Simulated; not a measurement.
# Quasiparticle gap of MoTe2/MoTe2/MoTe2 (multilayer of trigonal-prismatic sheets), part 2 of 3

How far does one-shot GW move the PBEsol gap of MoTe2/MoTe2/MoTe2 (multilayer of trigonal-prismatic sheets)?

PBEsol, then G0W0 on it, plane waves, PAW. Known limits of the many-body steps: not at the basis limit; coarse mesh for a sheet; no spin-orbit coupling.

So far: Set-up; Relaxing the structure.

## 3. The PBEsol band structure

The cheap functional maps the bands first; the places of the edges decide which points the dearer methods must see.

This step: DFT, PBEsol, plane waves, PAW.

The cell differs from the one that the last finished run ended in (c 62.100 → 57.100 Å).

The input, input.yaml:

```yaml
crystal:
  lattice:
    - [3.4374752561, 0.0, 0.0]
    - [-1.7187376281, 2.9769408967, 0.0]
    - [0.0, 0.0, 57.1]
  atoms:
    - { symbol: Mo, position: [0.3333333333, 0.6666666667, 0.3832689215] }
    - { symbol: Te, position: [0.6666666667, 0.3333333333, 0.4151172609] }
    - { symbol: Te, position: [0.6666666667, 0.3333333333, 0.3514869181] }
    - { symbol: Mo, position: [0.6666666667, 0.3333333333, 0.5] }
    - { symbol: Te, position: [0.3333333333, 0.6666666667, 0.5317733712] }
    - { symbol: Te, position: [0.3333333333, 0.6666666667, 0.4682266288] }
    - { symbol: Mo, position: [0.3333333333, 0.6666666667, 0.6167310785] }
    - { symbol: Te, position: [0.6666666667, 0.3333333333, 0.6485130819] }
    - { symbol: Te, position: [0.6666666667, 0.3333333333, 0.5848827391] }
  periodic: [true, true, false]
kpoints:
  mp_grid: { grid: [6, 6, 1] }
  band_path:
    path:
      - [0, 0, 0]
      - [0.5, 0, 0]
      - [0.3333333333333, 0.3333333333333, 0]
      - [0, 0, 0]
    npoints: 10
hamiltonian:
  xc: pbesol
scf:
  occupations: { method: fermi_dirac, width: 0.02 }
  n_extra_bands: 7
output:
  eigenvalues: true
  forces: true
  stress: true
  write_density: true
  write_potential: true
  elf: true
  volumetric_format: npy
```

Command:

```
$ dft run input.yaml --threads 3 --pin off --max-ram 92160MiB --backend cuda --events-out ev --progress --plain --runs-dir out --devices 1 --max-vram 13GiB
```

Numbers of over 12 decimals in the logs are rounded to 6 here.

Output:

```text
[...]
GPUs: using 1 of 1 available (devices: 1).
[...]
GPU FFT provider: cuFFT
GPU libraries: cuBLAS 13.8.2, cuFFT 12.4.0, cuSOLVER 12.3.4
Crystal: 9 atoms, lattice volume = 584.313 Å³
Basis set: ecut = 420 eV, 11351 PW (Γ), exchange–correlation on 48×48×768 points (8 copies of the dense FFT grid, shifted against one another)
Bands: 76, of which v1, the nominal top of the filled ones, is band 69 counted from 1 (68 counted from 0)
Symmetry: 12 space group operations
[...]
k-points: 7 of 36 (time reversal used)
[...]
GPU buffer pool allocated for 221184 grid points (all kernels)
[...]
SCF iter   1: F=—  HF=-56103.866554 eV  |F-HF|=—  |Δ(HF+E_count)|=         —  Δρ=3.73e-3  dr2=1.71e-1  ethr=1.77e-3  ⟨swp⟩=11.7  Hψ=3114  notcnv=0
[...]
SCF iter  10: F=-56103.854910 eV  HF=-56103.854910 eV  |F-HF|=2.31e-8  |Δ(HF+E_count)|=   1.21e-7  Δρ=1.45e-6  dr2=3.05e-8  ethr=7.25e-11  ⟨swp⟩=25.6  Hψ=6125  notcnv=0
SCF 1 converged in 10 iterations: F = -56103.854910 eV  dr2 = 3.05e-8
[...]
NSCF: frozen V_eff on 31 k-points
[...]
SCF converged after 10 iterations
Free energy (F): -56103.854910 eV
[...]
Internal energy: -56103.854910 eV  (E = F + TS)
E sigma→0 (E₀):  -56103.854910 eV
Fermi energy:    -4.254376 eV
[...]
--- Forces (eV/Å), atoms counted from 1 ---
  atom   1  Mo     0.00000000    -0.00000000    -0.08983025
  atom   2  Te    -0.00000000     0.00000000    -0.04542590
  atom   3  Te     0.00000000     0.00000000    -0.11925093
  atom   4  Mo     0.00000000     0.00000000     0.00000000
  atom   5  Te     0.00000000    -0.00000000    -0.00873451
  atom   6  Te     0.00000000    -0.00000000     0.00873451
  atom   7  Mo     0.00000000    -0.00000000     0.08983025
  atom   8  Te     0.00000000     0.00000000     0.11925093
  atom   9  Te    -0.00000000     0.00000000     0.04542590
  max |Σ_I F_I| component: 3.24e-17 eV/Å
--- 2D stress c σ (N/m, compression-positive) ---
        7.268877       0.000000       0.000000
        0.000000       7.268877       0.000000
        0.000000       0.000000       0.000000
  P = ½ c Tr σ = 7.2689 N/m
--- Band table (eV; the first three rows and the last of 7) ---
  k-point 0: bands = [... 65 lower, -5.6292, -5.6292, -4.5810, -4.5786, -1.6277 (-1.6277°), -1.6277 (-1.6277°), -1.5624, -1.5624, ... 3 higher]
  k-point 1: bands = [... 65 lower, -5.6734, -5.6705, -5.1186, -4.9525, -2.7746, -2.6994, -2.5626, -2.4590, ... 3 higher]
  k-point 2: bands = [... 65 lower, -5.8669, -5.4908, -5.3667, -5.2872, -3.5182, -3.3235, -3.1230, -3.0439, ... 3 higher]
  k-point 6: bands = [... 65 lower, -6.6085, -5.0937, -4.9474, -4.7794, -3.6869, -3.5529, -3.5521, -3.5396, ... 3 higher]
  ° read free of the cell's end (the report's vacuum.weakly_bound_levels)
```

Run time: 8.1 s. Hardware: 1 × NVIDIA H100 80GB HBM3 (shared by 6 runs) with 3 threads of AMD EPYC 7R13 (Zen 3), shared host; peak memory 1.2 GiB.

This step gave:

| Item | Value |
| --- | --- |
| filled bands | 69 |
| gap | 0.5305 eV |
| valence top at | k = (0.033, 0.033, 0.000) |
| conduction bottom at | k = (0.200, 0.200, 0.000) |
| least direct gap | 1.092 eV |
| cell height | 57.10 Å |
| thickness between outer atoms | 16.96 Å |
| ionisation potential (top face) | 4.555 eV |
| electron affinity (top face) | 4.024 eV |

The gap is indirect, with the least direct gap 0.56 eV higher.

The electronic bands at the labelled points (eV, zero at the top of the highest nominally filled band):

| point | band 66 | band 67 | band 68 | band 69 | band 70 | band 71 | band 72 | band 73 |
| --- | --- | --- | --- | --- | --- | --- | --- | --- |
| Γ | -1.07 | -1.07 | -0.03 | -0.02 | 2.93 | 2.93 | 2.99 | 2.99 |
| halfway | -1.19 | -1.16 | -1.14 | -1.06 | 1.12 | 1.30 | 1.55 | 1.79 |
| M | -1.19 | -0.67 | -0.44 | -0.26 | 1.29 | 1.33 | 1.36 | 1.40 |
| halfway | -1.89 | -0.71 | -0.54 | -0.39 | 1.18 | 1.28 | 1.34 | 1.52 |
| K | -2.05 | -0.54 | -0.39 | -0.22 | 0.87 | 1.00 | 1.00 | 1.02 |
| halfway | -1.15 | -0.96 | -0.83 | -0.76 | 0.65 | 0.93 | 1.29 | 1.56 |
| Γ | -1.07 | -1.07 | -0.03 | -0.02 | 2.93 | 2.93 | 2.99 | 2.99 |

ELF in the ca plane at fractional y = 0.333, with atoms of Te and Mo within 0.2 Å of it. It is the smooth field of the valence electrons, not physical close to the nuclei.

Values, 5 rows by 16 columns, each cell a mean:
```
0.00 0.00 0.00 0.01 0.14 0.65 0.59 0.38 0.38 0.37 0.39 0.54 0.26 0.35 0.38 0.52
0.00 0.00 0.00 0.01 0.27 0.80 0.40 0.13 0.37 0.36 0.12 0.35 0.34 0.13 0.29 0.59
0.00 0.00 0.00 0.01 0.15 0.67 0.58 0.36 0.39 0.37 0.37 0.53 0.26 0.33 0.37 0.55
0.00 0.00 0.00 0.00 0.02 0.16 0.38 0.43 0.23 0.23 0.42 0.33 0.26 0.55 0.51 0.28
0.00 0.00 0.00 0.00 0.01 0.13 0.35 0.41 0.23 0.22 0.41 0.31 0.27 0.56 0.52 0.28
```
Columns run along c (16.0 Å, from fractional 0.23 to 0.51 of the cell), rows up along a (3.4 Å). Atoms in or near the plane, at fractional coordinates: Te at (0.42, 0.67), Te at (0.35, 0.67), Mo at (0.50, 0.67).

Valence density in the ca plane at fractional y = 0.333, with atoms of Te and Mo within 0.2 Å of it. It is the smooth field of the valence electrons, not physical close to the nuclei.

Ten steps, logarithmic in the rise over the least value, from '0' (0 e/Å³) to '9' (15 e/Å³), each cell a mean:
```
00000000000000001234432222233443211112222344
00000000000000012368753212236875311011123577
00000000000000012489973211248997321001124688
00000000000000012479963211247996321001123678
00000000000000001346643212234664211111222466
00000000000000001123322222223332111112222233
00000000000000000111222233222211101123322211
00000000000000000011112233211111001123322211
00000000000000000122222222222221101122222222
```
Columns run along c (16.0 Å, from fractional 0.23 to 0.51 of the cell), rows up along a (3.4 Å). Atoms in or near the plane, at fractional coordinates: Te at (0.42, 0.67), Te at (0.35, 0.67), Mo at (0.50, 0.67).

## 4. G0W0 on the 9×9×1 mesh

Now the one-shot GW correction: screening in the RPA, then the self-energy of the levels asked for.

This step: G0W0 on PBEsol, plane waves, PAW.

input.yaml, the sections that differ from step 3:

```yaml
kpoints:
  mp_grid: { grid: [9, 9, 1] }
scf:
  occupations: { method: fixed }
  convergence: { dr2_threshold: 1.0e-10 }
gw:
  n_empty_bands: 777
  ecut_chi: 70.0
  qp_bands: [v3, c3]
  qp_kpoints: band_edges
  screening: { model: contour_deformation }
# crystal, hamiltonian: as in step 3
# output: removed
```

Output:

```text
GPUs: using 1 of 1 available (devices: 1).
[...]
GPU FFT provider: cuFFT
GPU libraries: cuBLAS 13.8.2, cuFFT 12.4.0, cuSOLVER 12.3.4
Crystal: 9 atoms, lattice volume = 584.313 Å³
Basis set: ecut = 420 eV, 11351 PW (Γ)
Bands: 83, of which v1, the nominal top of the filled ones, is band 69 counted from 1 (68 counted from 0)
Symmetry: 12 space group operations
[...]
k-points: 12 of 81 (time reversal used)
[...]
GPU buffer pool allocated for 221184 grid points (all kernels)
[...]
SCF iter   1: F=—  HF=-56103.864624 eV  |F-HF|=—  |Δ(HF+E_count)|=         —  Δρ=3.74e-3  dr2=1.72e-1  ethr=1.77e-3  ⟨swp⟩=7.6  Hψ=4573  notcnv=0  defer=136
[...]
SCF iter  15: F=-56103.854202 eV  HF=-56103.854202 eV  |F-HF|=1.27e-9  |Δ(HF+E_count)|=  9.24e-10  Δρ=3.40e-8  dr2=2.80e-11  ethr=1.00e-12  ⟨swp⟩=23.0  Hψ=6661  notcnv=0
SCF 1 converged in 15 iterations: F = -56103.854202 eV  dr2 = 2.80e-11
[...]
the band table was solved once the SCF had ended and its energy, with any forces and stress, was formed, with the checks that follow a solve (5356 applications of the Hamiltonian). They found nothing against the state; the energy, forces and stress were not computed again (output.eigenvalues in the input reference)
[...]
WARN: eigensolver did not converge (k=9): 2 band(s) unlocked after 6 eigensolves, warm-restarted (20 sweeps on the last) at ethr=1.34e-11 eV (storage-precision floor; scheduled 1.00e-12 eV) (lowest unlocked band 849, counted from 0; max residual 1.23e-3 eV among the unlocked bands, 1.23e-3 eV over every band; other slots of this pass that fall short are told together in one closing line; warning suppressed until the next SCF loop or pass starts)
G₀W₀ screening: q 1/12
[... further progress lines ...]
[...]
SCF converged after 15 iterations
Free energy (F): -56103.854202 eV
[...]
Internal energy: -56103.854202 eV  (E = F + TS)
E sigma→0 (E₀):  -56103.854202 eV
Fermi energy:    -4.579284 eV
[...]
--- Band table (eV; the first three rows and the last of 12) ---
  k-point 0: bands = [... 65 lower, -5.6300, -5.6300, -4.5816, -4.5793, -1.6292 (-1.6292°), -1.6292 (-1.6292°), -1.5632 (-1.5632°), -1.5632 (-1.5632°), ... 10 higher]
  k-point 1: bands = [... 65 lower, -5.6035, -5.6013, -4.7776, -4.6218, -2.2117, -2.1970, -2.1207, -2.1184, ... 10 higher]
  k-point 2: bands = [... 65 lower, -5.8202, -5.7947, -5.5344, -5.4119, -3.2781, -3.1321, -2.9165, -2.6207, ... 10 higher]
  k-point 11: bands = [... 65 lower, -6.6090, -5.0973, -4.9498, -4.7826, -3.6881, -3.5549, -3.5523, -3.5398, ... 10 higher]
  ° read free of the cell's end (the report's vacuum.weakly_bound_levels)
--- G₀W₀: contour deformation, 7 samples at zero and on the imaginary axis and 2 off it, 81 q-points, 777 empty bands' worth ---
  eigenvalues of the whole cell's RPA ε∞ on this k-mesh (on a slab, of 1 + 4πα/V) = 1.3253, 7.9074, 7.9074; static W/v taken at q = 0 is 0.247052
  band pass: the eigensolver left bands unlocked in 1 slot; of largest residual, k=9: 1 band unlocked, the lowest band 850 (counted from 1), max residual 1.87e-4 eV over all its bands; `*` marks the rows of those k-points, and any row can be off: every row's sums read bands of every k-point
  gw.qp_kpoints: band_edges: 11 of 12 stored k-points solved, in 1 pass; an edge of the gap read off the rows below is read off those points alone
    valence top: of the k-points left out ik 2 came nearest to being solved in a further pass, in band 69 (counted from 1, as in the quasiparticle table): it holds the edge there only if its correction is more favourable than any solved in that band by at least 0.773 eV; those differ by 0.280 eV
    conduction bottom: of the k-points left out ik 2 came nearest to being solved in a further pass, in band 70 (counted from 1, as in the quasiparticle table): it holds the edge there only if its correction is more favourable than any solved in that band by at least 0.600 eV; those differ by 0.217 eV
    ik  band        ε_KS         Σx   Σc(E_QP)       V_xc       Z   E_QP_lin       E_QP  E_QP is
     0    67     -5.6300   -19.9598     0.9990   -19.2585  0.7233    -5.3342    -5.3323  root
     0    68     -4.5816   -17.4112     0.6570   -16.8230  0.7490    -4.5129    -4.5128  root
     0    69     -4.5793   -18.4991     0.3908   -18.3335  0.7343    -4.3549    -4.3541  root
     0    70     -1.6292   -12.7180    -3.8662   -17.0530  0.7274    -1.1538    -1.1605  root
     0    71     -1.6292   -12.7180    -3.8662   -17.0530  0.7274    -1.1538    -1.1605  root
     0    72     -1.5632   -12.7126    -3.9115   -17.0827  0.7215    -1.0978    -1.1046  root
     1    67     -5.6013   -17.9693     1.1026   -16.9510  0.7268    -5.5171    -5.5169  root
     1    68     -4.7776   -18.2930     0.5544   -17.9243  0.7366    -4.5926    -4.5920  root
     1    69     -4.6218   -17.1605     0.7425   -16.4455  0.7546    -4.5943    -4.5943  root
     1    70     -2.2117   -12.9950    -3.8663   -17.3564  0.7242    -1.7088    -1.7166  root
     1    71     -2.1970   -13.0587    -3.8369   -17.4293  0.7340    -1.6541    -1.6632  root
     1    72     -2.1207   -12.6868    -3.8922   -17.0677  0.7152    -1.6232    -1.6321  root
     3    67     -5.4931   -17.8859     1.1624   -16.8009  0.7311    -5.4158    -5.4155  root
     3    68     -5.3679   -18.1292     1.0692   -17.1623  0.7273    -5.2659    -5.2656  root
     3    69     -5.2894   -18.3028     0.9815   -17.4584  0.7296    -5.1527    -5.1522  root
     3    70     -3.5199   -14.1387    -3.7696   -18.4879  0.7215    -2.9297    -2.9403  root
     3    71     -3.3244   -13.9385    -3.8735   -18.3903  0.7168    -2.7340    -2.7461  root
     3    72     -3.1261   -14.5491    -3.6931   -18.8046  0.7177    -2.5530    -2.5638  root
     4    67     -5.2519   -16.6661     1.0742   -15.5516  0.7489    -5.2923    -5.2922  root
     4    68     -5.0396   -16.9197     0.9673   -15.9391  0.7462    -5.0529    -5.0529  root
     4    69     -4.8778   -17.1603     0.8594   -16.3295  0.7496    -4.8491    -4.8491  root
     4    70     -3.2653   -16.0733    -3.9577   -20.7166  0.7033    -2.5627    -2.5796  root
     4    71     -3.2233   -14.5935    -4.1256   -19.3407  0.7090    -2.5866    -2.6017  root
     4    72     -3.2107   -15.9182    -3.9597   -20.5575  0.7006    -2.5133    -2.5311  root
     5    67     -5.5732   -17.6031     1.1628   -16.4710  0.7290    -5.5426    -5.5425  root
     5    68     -5.2208   -18.1128     0.8543   -17.4003  0.7322    -5.0795    -5.0789  root
     5    69     -5.0191   -17.0625     0.9198   -16.1471  0.7518    -5.0148    -5.0147  root
     5    70     -3.1097   -13.0879    -3.5352   -17.1035  0.7337    -2.6216    -2.6293  root
     5    71     -2.9597   -13.1469    -3.6334   -17.2926  0.7297    -2.4382    -2.4474  root
     5    72     -2.8076   -13.2075    -3.7367   -17.4927  0.7282    -2.2485    -2.2592  root
     6    67     -5.5216   -18.7468     1.0866   -17.8586  0.7139    -5.3244    -5.3233  root
     6    68     -5.4053   -18.7975     1.0306   -17.9579  0.7154    -5.2151    -5.2143  root
     6    69     -5.3395   -18.8515     0.9742   -18.0835  0.7197    -5.1342    -5.1332  root
     6    70     -3.8317   -13.5447    -3.2978   -17.3500  0.7349    -3.3180    -3.3242  root
     6    71     -3.5558   -13.5081    -3.4564   -17.4945  0.7303    -3.0178    -3.0258  root
     6    72     -3.2204   -13.5130    -3.6946   -17.7450  0.7255    -2.6736    -2.6831  root
     7    67     -5.3310   -17.5596     0.8876   -16.7941  0.7266    -5.2093    -5.2089  root
     7    68     -5.2019   -17.7210     0.8602   -16.9794  0.7253    -5.0838    -5.0834  root
     7    69     -5.0971   -17.8325     0.8160   -17.1479  0.7312    -4.9662    -4.9658  root
     7    70     -3.6883   -14.3597    -3.5677   -18.5067  0.7237    -3.0997    -3.1090  root
[...]
9    67     -5.3998   -18.2032     0.8620   -17.5474  0.7147    -5.1946    -5.1935  root *
     9    68     -5.2769   -18.3104     0.8191   -17.6899  0.7142    -5.0793    -5.0783  root *
     9    69     -5.1712   -18.3959     0.7717   -17.8324  0.7199    -4.9640    -4.9630  root *
     9    70     -3.9378   -13.9023    -3.2898   -17.7203  0.7321    -3.4032    -3.4097  root *
     9    71     -3.6248   -13.8090    -3.4423   -17.7945  0.7300    -3.0737    -3.0817  root *
     9    72     -3.1699   -13.6838    -3.7209   -17.9556  0.7227    -2.6083    -2.6191  root *
    10    67     -5.2644   -17.4839     0.6511   -17.0159  0.7188    -5.0821    -5.0813  root
    10    68     -5.1098   -17.7779     0.5624   -17.4155  0.7163    -4.9107    -4.9098  root
    10    69     -4.9691   -18.0705     0.4618   -17.8454  0.7199    -4.7334    -4.7324  root
    10    70     -3.5369   -14.8688    -3.7169   -19.1899  0.7171    -2.9212    -2.9328  root
    10    71     -3.4354   -13.5416    -3.5985   -17.6845  0.7329    -2.8824    -2.8911  root
    10    72     -3.3005   -14.4791    -3.8452   -18.9271  0.7153    -2.6853    -2.6977  root
    11    67     -5.0973   -17.5778     0.4732   -17.3217  0.7184    -4.8811    -4.8802  root
    11    68     -4.9498   -17.8139     0.3603   -17.6873  0.7157    -4.7170    -4.7160  root
    11    69     -4.7826   -18.2280     0.2430   -18.2694  0.7177    -4.4995    -4.4982  root
    11    70     -3.6881   -12.8764    -3.4007   -16.7842  0.7434    -3.1750    -3.1810  root
    11    71     -3.5549   -15.4348    -3.8059   -19.8781  0.7148    -2.9049    -2.9177  root
    11    72     -3.5523   -15.3841    -3.8284   -19.8574  0.7085    -2.8936    -2.9074  root
```

Wall time 4.6 min (1 × NVIDIA H100 80GB HBM3 (shared by 6 runs) with 3 threads); peak memory 4.9 GiB; 8.1 min of CPU time.

Numbers from this step:

```
bands summed                                 : 846
plane waves in the screening matrix          : 803
q-points in the mesh                         : 81
G0W0 gap on the mesh                         : 0.9444 eV
k of the valence top                         : 0, 0, 0
k of the conduction bottom                   : 0.2222, 0.2222, 0
starting gap on the mesh                     : 0.6415 eV
Z at the valence top                         : 0.7343
Z at the conduction bottom                   : 0.7321
least direct G0W0 gap on the computed points : 1.317 eV
```

The gap on the mesh goes from 0.64 eV to 0.94 eV, a correction of +0.30 eV. Between the two edge states, bare exchange in place of the xc potential would open the gap by 3.98 eV, and correlation takes back 3.68 eV. The start differs from the 0.53 eV found before because this mesh misses an edge.

Limits: finite bands, cutoff and mesh; coarse mesh for a sheet; no spin-orbit coupling. v1 is the top filled band, c1 the lowest empty one. Levels before and after the correction, in eV, zero at the valence-band top of each column:

|  | conduction bottom | valence top |
| --- | --- | --- |
| Kohn-Sham | 0.64 | 0.00 |
| G0W0 | 0.94 | 0.00 |

|  | level | occupation | energy (eV) |
| --- | --- | --- | --- |
| Kohn-Sham | Γ v3 | 2 | -1.051 |
| Kohn-Sham | Γ v2 | 2 | -0.002 |
| Kohn-Sham | Γ v1 | 2 | 0.000 |
| Kohn-Sham | Γ c1-c2 | 0 | 2.950 |
| Kohn-Sham | Γ c3 | 0 | 3.016 |
| Kohn-Sham | (0.222 0.222 0) v3 | 2 | -0.821 |
| Kohn-Sham | (0.222 0.222 0) v2 | 2 | -0.698 |
| Kohn-Sham | (0.222 0.222 0) v1 | 2 | -0.592 |
| Kohn-Sham | (0.222 0.222 0) c1 | 0 | 0.641 |
| Kohn-Sham | (0.222 0.222 0) c2 | 0 | 0.954 |
| Kohn-Sham | (0.222 0.222 0) c3 | 0 | 1.409 |
| G0W0 | Γ v3 | 2 | -0.978 |
| G0W0 | Γ v2 | 2 | -0.159 |
| G0W0 | Γ v1 | 2 | 0.000 |
| G0W0 | Γ c1-c2 | 0 | 3.194 |
| G0W0 | Γ c3 | 0 | 3.249 |
| G0W0 | (0.222 0.222 0) v3 | 2 | -0.839 |
| G0W0 | (0.222 0.222 0) v2 | 2 | -0.724 |
| G0W0 | (0.222 0.222 0) v1 | 2 | -0.609 |
| G0W0 | (0.222 0.222 0) c1 | 0 | 0.944 |
| G0W0 | (0.222 0.222 0) c2 | 0 | 1.272 |
| G0W0 | (0.222 0.222 0) c3 | 0 | 1.735 |

The parts of the quasiparticle energy at the two band edges (eV; QP = start + Σx + Σc − Vxc):

| run | edge | start | Σx | Σc | Vxc | Z | QP |
| --- | --- | --- | --- | --- | --- | --- | --- |
| G0W0 | valence top | -4.58 | -18.50 | 0.39 | -18.33 | 0.73 | -4.35 |
| G0W0 | conduction bottom | -3.94 | -13.90 | -3.29 | -17.72 | 0.73 | -3.41 |

The mesh misses an edge: the PBEsol gap is 0.64 eV on it and 0.53 eV over path and its own mesh together. Taking the shift of +0.30 eV as rigid gives 0.83 eV for the zone.

(Continued in part 3 of 3.)

[Paths, hosts, dates, memory and timing lines, banners, echoed tables and standing remarks are left out of the program output.]

[Logs are printed without paths, hosts, clocks, repeated set-up lines and the standing remarks that a program may print on its own settings, such as how far it seeks lower states.]

[Runs of the session that timed out or met a known fault of the program may be left out.]

[Cells called generated may have been cut or substituted from an entry of the Crystallography Open Database or the Materials Project.]

[Hosts, paths, dates, database ids (printed as entryN), source tags and the programs' standing remarks are cut or masked in the printed files.]
